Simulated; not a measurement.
# Te2Pt monolayer (2H) under uniaxial strain along the armchair direction, normal to a, with the width clamped

Aim: how do the optical modes of Te2Pt monolayer (2H) shift and split under this strain?

Main program and level: unnamed code; DFT PBE, scalar-relativistic, plane waves, PAW; PAW set soft_1.

### Step 1. Set-up

The cell holds 3 atoms: 1 Pt and 2 Te. Cell: a = 3.880 Å, b = 3.880 Å, c = 31.000 Å, α = 90.0°, β = 90.0°, γ = 120.0°. Vacuum lies along c. The height across the vacuum is the one that the program set for its solve, not the one typed.

### Step 2. A rough relaxation first

A rough relaxation comes first, because large forces or stress need no tight tolerances yet. The program lengthens the typed cell of 20.0 Å along the normal to 31.0 Å, as its cut-off of the electrostatics needs, and moves no atom.

input.yaml

```yaml
crystal:
  lattice:
    - [3.88, 0.0, 0.0]
    - [-1.94, 3.36018, 0.0]
    - [0.0, 0.0, 20.0]
  atoms:
    - { symbol: Pt, position: [0.333333, 0.666667, 0.5] }
    - { symbol: Te, position: [0.666667, 0.333333, 0.59] }
    - { symbol: Te, position: [0.666667, 0.333333, 0.41] }
  periodic: [true, true, false]
kpoints:
  mp_grid: { grid: [6, 6, 1] }
hamiltonian:
  xc: pbe
  pseudopotentials: { kind: paw, paw: { folder: soft_1 } }
scf:
  occupations: { method: gaussian, width: 0.1 }
output:
  forces: true
  stress: true
  eigenvalues: true
relax:
  adjacent_minimum: "off"
  f_tol: 0.05
  max_steps: 80
  cell: { stress_2d_tol: 0.02 }
```

Run with:

```bash
$ dft run input.yaml --threads 4 --pin off --max-ram 16384MiB --backend cpu --events-out ev --progress --plain --runs-dir out
```

Numbers of over 12 decimals in the logs are rounded to 6 here.

The log of the run:

```text
[...]
F+E_penalty+E_count = -26485.01316735 eV   max|allowed force component| = 1.180e-5 eV/Å   (the final SCF, on the basis selected at the relaxed cell)
  cell:  # Å, volume = 401.6891 Å³
    - [3.868110, 0, 0]
    - [-1.934055, 3.349882, 0]
    - [0, 0, 31.0]
  atoms:
    - { symbol: Pt, position: [0.333333, 0.666667, 0.322581] }
    - { symbol: Te, position: [0.666667, 0.333333, 0.373364] }
    - { symbol: Te, position: [0.666667, 0.333333, 0.271797] }
[key lines of the parts left out:]
SCF converged after 6 iterations
Free energy (F): -26485.013167 eV
Fermi energy:    -4.185262 eV
P = ½ c Tr σ = 0.0039 N/m
```

Run time: 19 s. Hardware: 4 threads of Arm Neoverse V1, shared host; peak memory 0.69 GiB.

Relaxation path:

```csv
step,energy less that of the first step (eV),largest force component (eV/Å),volume (Å³)
1,0.0000,1.7383,404.16
2,-0.4524,0.2312,398.33
3,-0.4570,0.1089,399.92
4,-0.4581,0.0007,400.63
5,-0.4582,0.0019,401.25
6,-0.4582,0.0001,401.69
7*,-0.4580,0.0000,401.69
```

Relaxation steps marked * repeat the geometry before them on a plane-wave basis chosen anew for their cell, so energy and pressure can jump there.

The run keeps the 12 symmetry operations that it works with, so distortions that break them were not tested.

```csv
cell as run,before,after,change
a (Å),3.880,3.868,-0.3 %
b (Å),3.880,3.868,-0.3 %
```

The atoms that moved most (Å, along periodic axes as changes of fractional coordinates times the final cell, across vacuum about the mean position):

```csv
atom,dx,dy,dz,length
Te2,0.000,0.000,-0.226,0.226
Te3,0.000,0.000,0.226,0.226
```

Final coordinates:

```cif
data_structure
_symmetry_space_group_name_H-M 'P 1'
_symmetry_Int_Tables_number 1
_cell_length_a 3.8681
_cell_length_b 3.8681
_cell_length_c 31.0000
_cell_angle_alpha 90.000
_cell_angle_beta 90.000
_cell_angle_gamma 120.000
_cell_volume 401.69
loop_
_atom_site_label
_atom_site_type_symbol
_atom_site_fract_x
_atom_site_fract_y
_atom_site_fract_z
_atom_site_occupancy
Pt1 Pt 0.33333 0.66667 0.32258 1
Te2 Te 0.66667 0.33333 0.37336 1
Te3 Te 0.66667 0.33333 0.27180 1
```

This step gave:

```yaml
gap_on_the_k_mesh: 0 eV
area_per_atom: 4.319 Å²
```

The relaxation ends with a largest force component of 1.2e-5 eV/Å.

### Step 3. Relaxation

The cell and atoms are relaxed, since residual forces and stress would shift the frequencies.

input.yaml

```yaml
crystal:
  lattice:
    - [3.8681101695, 0.0, 0.0]
    - [-1.9340550848, 3.3498816714, 0.0]
    - [0.0, 0.0, 31.0]
  atoms:
    - { symbol: Pt, position: [0.3333333333, 0.6666666667, 0.3225806452] }
    - { symbol: Te, position: [0.6666666667, 0.3333333333, 0.3733643504] }
    - { symbol: Te, position: [0.6666666667, 0.3333333333, 0.2717969399] }
  periodic: [true, true, false]
kpoints:
  mp_grid: { grid: [12, 12, 1] }
hamiltonian:
  xc: pbe
  pseudopotentials: { kind: paw, paw: { folder: soft_1 } }
scf:
  occupations: { method: gaussian, width: 0.1 }
output:
  forces: true
  stress: true
  eigenvalues: true
  write_density: true
  write_potential: true
  elf: true
  volumetric_format: npy
relax:
  adjacent_minimum: "off"
  f_tol: 0.005
  max_steps: 80
  cell: { stress_2d_tol: 0.02 }
```

The log of the run:

```text
[...]
Crystal: 3 atoms, lattice volume = 401.689 Å³
Basis set: ecut = 420 eV, 7903 PW (Γ), exchange–correlation on 54×54×432 points (8 copies of the dense FFT grid, shifted against one another)
Bands: 30, of which v1, the nominal top of the filled ones, is band 25 counted from 1 (24 counted from 0)
Symmetry: 12 space group operations
[...]
k-points: 19 of 144 (time reversal used)
[...]
SCF iter  10: F=-26485.006538 eV  HF=-26485.006538 eV  |F-HF|=1.95e-9  |Δ(HF+E_count)|=   9.12e-9  Δρ=1.87e-7  dr2=3.69e-10  ethr=9.55e-12  ⟨swp⟩=10.2  Hψ=4501  notcnv=0
SCF 1 converged in 10 iterations: F = -26485.006538 eV  dr2 = 3.69e-10
[...]
relax step   1: F+E_penalty+E_count = -26485.00653824 eV  Δ(F+E_penalty+E_count) = +0.000e0 eV  max|allowed force component| = 1.149e-1 eV/Å  Δτ_max = 0.0000 Å  P = +0.288 N/m  Ω = 401.689 Å³  fix = [c, alpha, beta]  reactions: c +0.000 N/m  (10 SCF iters, dr2 threshold 1.00e-7 eV, accepted)
Crystal: 3 atoms, lattice volume = 407.036 Å³
Basis set: ecut = 420 eV, 8011 PW (Γ), exchange–correlation on 54×54×432 points (8 copies of the dense FFT grid, shifted against one another)
[...]
SCF iter   6: F=-26485.006263 eV  HF=-26485.006262 eV  |F-HF|=3.17e-7  |Δ(HF+E_count)|=   4.20e-6  Δρ=3.83e-6  dr2=1.13e-7  ethr=6.00e-10  ⟨swp⟩=23.4  Hψ=6378  notcnv=0
SCF 2 converged in 6 iterations: F = -26485.006263 eV  dr2 = 1.13e-7
relax step   2: F+E_penalty+E_count = -26485.00626262 eV  Δ(F+E_penalty+E_count) = +2.756e-4 eV  max|allowed force component| = 2.482e-1 eV/Å  Δτ_max = 0.0440 Å  P = +0.720 N/m  Ω = 407.036 Å³  energy of the carried Pulay correction = -2.621e-4 eV  fix = [c, alpha, beta]  (6 SCF iters, dr2 threshold 3.00e-7 eV, rejected (line search))
Crystal: 3 atoms, lattice volume = 405.890 Å³
Basis set: ecut = 420 eV, 7999 PW (Γ), exchange–correlation on 54×54×432 points (8 copies of the dense FFT grid, shifted against one another)
[...]
SCF iter  10: F=-26485.010986 eV  HF=-26485.010986 eV  |F-HF|=5.82e-11  |Δ(HF+E_count)|=  7.28e-12  Δρ=1.42e-8  dr2=1.66e-12  ethr=1.00e-12  ⟨swp⟩=13.1  Hψ=4005  notcnv=0
SCF 3 converged in 10 iterations: F = -26485.010986 eV  dr2 = 1.66e-12
relax step   3: F+E_penalty+E_count = -26485.01098592 eV  Δ(F+E_penalty+E_count) = -4.448e-3 eV  max|allowed force component| = 6.673e-3 eV/Å  Δτ_max = 0.0210 Å  P = +0.258 N/m  Ω = 405.890 Å³  energy of the carried Pulay correction = -2.062e-4 eV  fix = [c, alpha, beta]  reactions: c +0.000 N/m  (10 SCF iters, accepted)
[...]
relax step   4: F+E_penalty+E_count = -26485.01156702 eV  Δ(F+E_penalty+E_count) = -5.811e-4 eV  max|allowed force component| = 2.134e-2 eV/Å  Δτ_max = 0.0072 Å  P = +0.091 N/m  Ω = 408.485 Å³  energy of the carried Pulay correction = -3.325e-4 eV  fix = [c, alpha, beta]  reactions: c +0.000 N/m  (5 SCF iters, dr2 threshold 9.63e-8 eV, accepted)
[...]
relax step   5: F+E_penalty+E_count = -26485.01160582 eV  Δ(F+E_penalty+E_count) = -3.880e-5 eV  max|allowed force component| = 5.387e-4 eV/Å  Δτ_max = 0.0007 Å  P = +0.003 N/m  Ω = 408.995 Å³  energy of the carried Pulay correction = -3.573e-4 eV  fix = [c, alpha, beta]  reactions: c +0.000 N/m  (5 SCF iters, dr2 threshold 2.85e-8 eV, accepted)
[...]
SCF iter   8: F=-26485.011951 eV  HF=-26485.011951 eV  |F-HF|=4.95e-10  |Δ(HF+E_count)|=  9.53e-10  Δρ=7.77e-9  dr2=8.49e-13  ethr=1.00e-12  ⟨swp⟩=14.4  Hψ=3926  notcnv=0
SCF 6 converged in 8 iterations: F = -26485.011951 eV  dr2 = 8.49e-13
relax step   6: F+E_penalty+E_count = -26485.01195110 eV  Δ(F+E_penalty+E_count) = -3.453e-4 eV  max|allowed force component| = 6.978e-4 eV/Å  Δτ_max = 0.0000 Å  P = +0.001 N/m  Ω = 408.995 Å³  fix = [c, alpha, beta]  reactions: c +0.000 N/m  stress off target by 1.22e-3 N/m on what of the cell is left free  SCF on the basis re-selected at this cell (its energy is not comparable with the rows above)  (8 SCF iters)
basis re-selected at this cell: Δ(F+E_penalty+E_count) = -3.453e-4 eV, ΔP = -0.002 N/m vs the last step (what re-selecting the basis moved, of the pressure what is left beyond the Pulay correction that the steps carried, after the strain that the cell walked since its last selection, with what the two solves' SCF thresholds leave and, on support functions, any second-order correction that the steps lacked; it is no m [...]
SCF converged after 8 iterations
Free energy (F): -26485.011951 eV
[...]
Internal energy: -26484.998806 eV  (E = F + TS)
E sigma→0 (E₀):  -26485.005379 eV
Entropy (-TS):   -0.013145 eV (-4.382 meV/atom)
Fermi energy:    -4.071858 eV
[...]
--- Forces (eV/Å), atoms counted from 1 ---
  atom   1  Pt     0.00000000    -0.00000000    -0.00000000
  atom   2  Te     0.00000000    -0.00000000    -0.00069778
  atom   3  Te     0.00000000    -0.00000000     0.00069778
  max |Σ_I F_I| component: 9.25e-17 eV/Å
--- 2D stress c σ (N/m, compression-positive) ---
        0.001221       0.000000       0.000000
        0.000000       0.001221       0.000000
        0.000000       0.000000       0.000000
  P = ½ c Tr σ = 0.0012 N/m
--- Band table (eV; the first three rows and the last of 19) ---
  k-point 0: bands = [... 21 lower, -6.7784, -5.3370, -3.2449, -3.2449, -3.2094, -3.2094, -1.5859 (-1.5859°), -0.4843, ... 1 higher]
  k-point 1: bands = [... 21 lower, -6.8353, -5.2537, -3.7371, -3.5570, -3.4386, -3.1759, -1.1386 (-1.1386°), -0.3732, ... 1 higher]
  k-point 2: bands = [... 21 lower, -7.0140, -5.1869, -4.5270, -4.1001, -3.9170, -3.0916, -0.6058 (-0.6060°), -0.1291, ... 1 higher]
  k-point 18: bands = [... 21 lower, -7.4436, -7.3585, -7.2830, -5.3698, -4.1205, -2.7054, -0.8102, -0.2772, ... 1 higher]
  ° read free of the cell's end (the report's vacuum.weakly_bound_levels)
--- Relaxed structure (5 steps of the walk, 4 accepted, 1 SCFs on fresh bases) ---
[...]
cell:  # Å, volume = 408.9952 Å³
    - [3.903130, 2.912882602312664e-11, 0.0]
    - [-1.951565, 3.380209, 0.0]
    - [0.0, 0.0, 31.0]
  atoms:
    - { symbol: Pt, position: [0.333333, 0.666667, 0.322581] }
    - { symbol: Te, position: [0.666667, 0.333333, 0.372476] }
    - { symbol: Te, position: [0.666667, 0.333333, 0.272685] }
```

Wall time 51 s (4 threads); peak memory 0.77 GiB; 3.3 min of CPU time.

Step by step:

```csv
step,energy less that of the first step (eV),largest force component (eV/Å),volume (Å³)
1,0.0000,0.1149,401.69
2,0.0003,0.2482,407.04
3,-0.0044,0.0067,405.89
4,-0.0050,0.0213,408.49
5,-0.0051,0.0005,409.00
6*,-0.0054,0.0007,409.00
```

Relaxation steps marked * repeat the geometry before them on a plane-wave basis chosen anew for their cell, so energy and pressure can jump there. Relaxation step 2 was tried and not accepted.

Forces are held to the 12 operations that the run works with; a distortion that breaks them can't arise in this run.

```csv
cell as run,before,after,change
a (Å),3.868,3.903,+0.9 %
b (Å),3.868,3.903,+0.9 %
```

The atoms that moved most (Å, along periodic axes as changes of fractional coordinates times the final cell, across vacuum about the mean position):

```csv
atom,dx,dy,dz,length
Te3,0.000,0.000,0.028,0.028
Te2,0.000,0.000,-0.028,0.028
```

Final coordinates:

```xyz
3
Lattice="3.9031 0.0000 0.0000 -1.9516 3.3802 0.0000 0.0000 0.0000 31.0000" Properties=species:S:1:pos:R:3
Pt    0.0000    2.2535   10.0000
Te    1.9516    1.1267   11.5468
Te    1.9516    1.1267    8.4532
```

This step gave:

```
area per atom : 4.398 Å²
```

ELF in the ac plane at fractional y = 0.333, with atoms of Te within 0.2 Å of it. It is the smooth field of the valence electrons, not physical close to the nuclei.

Ten even steps from '0' (0.00) to '9' (0.71), each cell a mean:
```
00000000000000
00000000000000
00000000000000
00000000000000
00000000000000
00000000000000
00000000000000
00000000000000
00000000000000
00000000000000
00000000000000
00000000000000
00000000000000
20001357888764
63125887545688
54345664333456
44444455444455
74236874212367
31002689999997
00000012222210
00000000000000
00000000000000
00000000000000
00000000000000
```
Columns run along a (3.9 Å), rows up along c (31.0 Å). Atoms in or near the plane, at fractional coordinates: Te at (0.67, 0.37), Te at (0.67, 0.27).

Valence density in the ac plane at fractional y = 0.333, with atoms of Te within 0.2 Å of it. It is the smooth field of the valence electrons, not physical close to the nuclei.

Values in e/Å³, 24 rows by 14 columns, each cell a mean:
```
 0  0  0  0  0  0  0  0  0  0  0  0  0  0
 0  0  0  0  0  0  0  0  0  0  0  0  0  0
 0  0  0  0  0  0  0  0  0  0  0  0  0  0
 0  0  0  0  0  0  0  0  0  0  0  0  0  0
 0  0  0  0  0  0  0  0  0  0  0  0  0  0
 0  0  0  0  0  0  0  0  0  0  0  0  0  0
 0  0  0  0  0  0  0  0  0  0  0  0  0  0
 0  0  0  0  0  0  0  0  0  0  0  0  0  0
 0  0  0  0  0  0  0  0  0  0  0  0  0  0
 0  0  0  0  0  0  0  0  0  0  0  0  0  0
 0  0  0  0  0  0  0  0  0  0  0  0  0  0
 0  0  0  0  0  0  0  0  0  0  0  0  0  0
 0  0  0  0  0  0  0  0  0  0  0  0  0  0
 0  0  0  0  0  0  0  0  0  0  0  0  0  0
 0  0  0  0  0  0  0  2  4  6  5  2  1  0
 0  0  0  0  0  0  0  1  4  5  5  2  1  0
 0  0  0  0  0  0  0  0  1  1  1  1  0  0
 0  0  0  0  0  0  1  3  7 10  9  4  1  0
 0  0  0  0  0  0  0  0  0  0  0  0  0  0
 0  0  0  0  0  0  0  0  0  0  0  0  0  0
 0  0  0  0  0  0  0  0  0  0  0  0  0  0
 0  0  0  0  0  0  0  0  0  0  0  0  0  0
 0  0  0  0  0  0  0  0  0  0  0  0  0  0
 0  0  0  0  0  0  0  0  0  0  0  0  0  0
```
Columns run along a (3.9 Å), rows up along c (31.0 Å). Atoms in or near the plane, at fractional coordinates: Te at (0.67, 0.37), Te at (0.67, 0.27).

Electrostatic potential energy in the ac plane at fractional y = 0.333, with atoms of Te within 0.2 Å of it. With pseudopotentials it is smooth inside the atoms' cores, unlike the true potential.

Ten even steps from '_' (-27 eV) to '@' (0 eV), each cell a mean:
```
@@@@@@@@@@@@@@@@@@@@@@@@@@@@
@@@@@@@@@@@@@@@@@@@@@@@@@@@@
@@@@@@@@@@@@@@@@@@@@@@@@@@@@
@@@@@@@@@@@@@@@@@@@@@@@@@@@@
@@@@@@@@@@@@@@@@@@@@@@@@@@@@
@@@@@@@@@@@@@@@@@@@@@@@@@@@@
@@@@@@@@@@@@@@@@@@@@@@@@@@@@
@@@@@@@@@@@@@@@@@@@@@@@@@@@@
@@@@@@@@@@@@@@@@@@@@@@@@@@@@
@@@@@@@@@@@@@@@@@@@@@@@@@@@@
@@@@@@@@@@@@@@@@@@@@@@@@@@@@
@@@@@@@@@@@@@@@@@@@@@@@@@@@@
@@@@@@@@@@@@@@@@@@@@@@@@@@@@
@@@@@@@@@@@@@@@@@@@@@@@@@@@@
%%@@@@@@%%##==::--====::--**
%%%%%%%%%%##==::--==--::--**
%%######%%%%##++==--====**##
%%@@@@@@%%**..__--**++____==
@@@@@@@@@@@@%%%%########%%@@
@@@@@@@@@@@@@@@@@@@@@@@@@@@@
@@@@@@@@@@@@@@@@@@@@@@@@@@@@
@@@@@@@@@@@@@@@@@@@@@@@@@@@@
@@@@@@@@@@@@@@@@@@@@@@@@@@@@
@@@@@@@@@@@@@@@@@@@@@@@@@@@@
```
Columns run along a (3.9 Å; values clipped at the 3rd and 97th percentile), rows up along c (31.0 Å). Atoms in or near the plane, at fractional coordinates: Te at (0.67, 0.37), Te at (0.67, 0.27).

### Step 4. Tight relaxation

Phonons need small forces and stress, so the relaxation is finished with tight tolerances on 12×12×1 k points.

input.yaml, the sections that differ from step 3:

```yaml
crystal:
  lattice:
    - [3.9031295498, 0.0, 0.0]
    - [-1.9515647749, 3.3802093444, 0.0]
    - [0.0, 0.0, 31.0]
  atoms:
    - { symbol: Pt, position: [0.3333333333, 0.6666666667, 0.3225806452] }
    - { symbol: Te, position: [0.6666666667, 0.3333333333, 0.3724764923] }
    - { symbol: Te, position: [0.6666666667, 0.3333333333, 0.272684798] }
  periodic: [true, true, false]
scf:
  occupations: { method: methfessel_paxton, width: 0.2 }
relax:
  adjacent_minimum: "off"
  f_tol: 0.001
  max_steps: 60
  cell: { stress_2d_tol: 0.002 }
# kpoints, hamiltonian, output: as in step 3
```

The log of the run:

```text
[...]
Crystal: 3 atoms, lattice volume = 408.995 Å³
Basis set: ecut = 420 eV, 8071 PW (Γ), exchange–correlation on 54×54×432 points (8 copies of the dense FFT grid, shifted against one another)
Bands: 30, of which v1, the nominal top of the filled ones, is band 25 counted from 1 (24 counted from 0)
Symmetry: 12 space group operations
[...]
° read free of the cell's end (the report's vacuum.weakly_bound_levels)
--- Relaxed structure (4 steps of the walk, 3 accepted, 1 SCFs on fresh bases) ---
[...]
cell:  # Å, volume = 409.0891 Å³
    - [3.903577, 0.0, 0]
    - [-1.951789, 3.380597, 0]
    - [0, 0, 31.0]
  atoms:
    - { symbol: Pt, position: [0.333333, 0.666667, 0.322581] }
    - { symbol: Te, position: [0.666667, 0.333333, 0.372454] }
    - { symbol: Te, position: [0.666667, 0.333333, 0.272707] }
[key lines of the parts left out:]
SCF converged after 10 iterations
Free energy (F): -26485.006065 eV
Fermi energy:    -4.065898 eV
P = ½ c Tr σ = 0.0017 N/m
```

Run time: 41 s. Hardware: 4 threads; peak memory 0.78 GiB.

Little changed from the start: no atom moved by 0.005 Å and no cell edge by 0.1 %.

This step gave:

| Quantity | Value |
| --- | --- |
| area per atom | 4.399 Å² |

Valence density in the ac plane at fractional y = 0.333, with atoms of Te within 0.2 Å of it. It is the smooth field of the valence electrons, not physical close to the nuclei.

Ten steps, logarithmic in the rise over the least value, from '0' (0 e/Å³) to '9' (10 e/Å³), each cell a mean:
```
00000000000000
00000000000000
00000000000000
00000000000000
00000000000000
00000000000000
00000000000000
00000000000000
00000000000000
00000000000000
00000000000000
00000000000000
00000000000000
00000000011000
11011236788642
22222335788643
23332233454432
21112347999753
00000012222211
00000000000000
00000000000000
00000000000000
00000000000000
00000000000000
```
Columns run along a (3.9 Å), rows up along c (31.0 Å). Atoms in or near the plane, at fractional coordinates: Te at (0.67, 0.37), Te at (0.67, 0.27).

Electrostatic potential energy in the ac plane at fractional y = 0.333, with atoms of Te within 0.2 Å of it. With pseudopotentials it is smooth inside the atoms' cores, unlike the true potential.

Ten even steps from '0' (-27 eV) to '9' (0 eV), each cell a mean:
```
99999999999999
99999999999999
99999999999999
99999999999999
99999999999999
99999999999999
99999999999999
99999999999999
99999999999999
99999999999999
99999999999999
99999999999999
99999999999999
99999999999999
89998742344236
88888742343236
87778875434467
89998610365004
99999988777789
99999999999999
99999999999999
99999999999999
99999999999999
99999999999999
```
Columns run along a (3.9 Å; values clipped at the 3rd and 97th percentile), rows up along c (31.0 Å). Atoms in or near the plane, at fractional coordinates: Te at (0.67, 0.37), Te at (0.67, 0.27).

ELF in the ac plane at fractional y = 0.333, with atoms of Te within 0.2 Å of it. It is the smooth field of the valence electrons, not physical close to the nuclei.

Ten even steps from '0' (0.00) to '9' (0.71), each cell a mean:
```
00000000000000
00000000000000
00000000000000
00000000000000
00000000000000
00000000000000
00000000000000
00000000000000
00000000000000
00000000000000
00000000000000
00000000000000
00000000000000
20001357888764
63125887545688
54345664333456
44444455444455
74236874212367
31002689999997
00000012222210
00000000000000
00000000000000
00000000000000
00000000000000
```
Columns run along a (3.9 Å), rows up along c (31.0 Å). Atoms in or near the plane, at fractional coordinates: Te at (0.67, 0.37), Te at (0.67, 0.27).

The largest force component left is 0.19 meV/Å, within the tolerances set.

(Part 1 of 2 ends here.)

[Logs are printed without paths, hosts, clocks, repeated set-up lines and the standing remarks that a program may print on its own settings, such as how far it seeks lower states.]

[Hosts, paths, dates, database ids (printed as entryN), source tags and the programs' standing remarks are cut or masked in the printed files.]
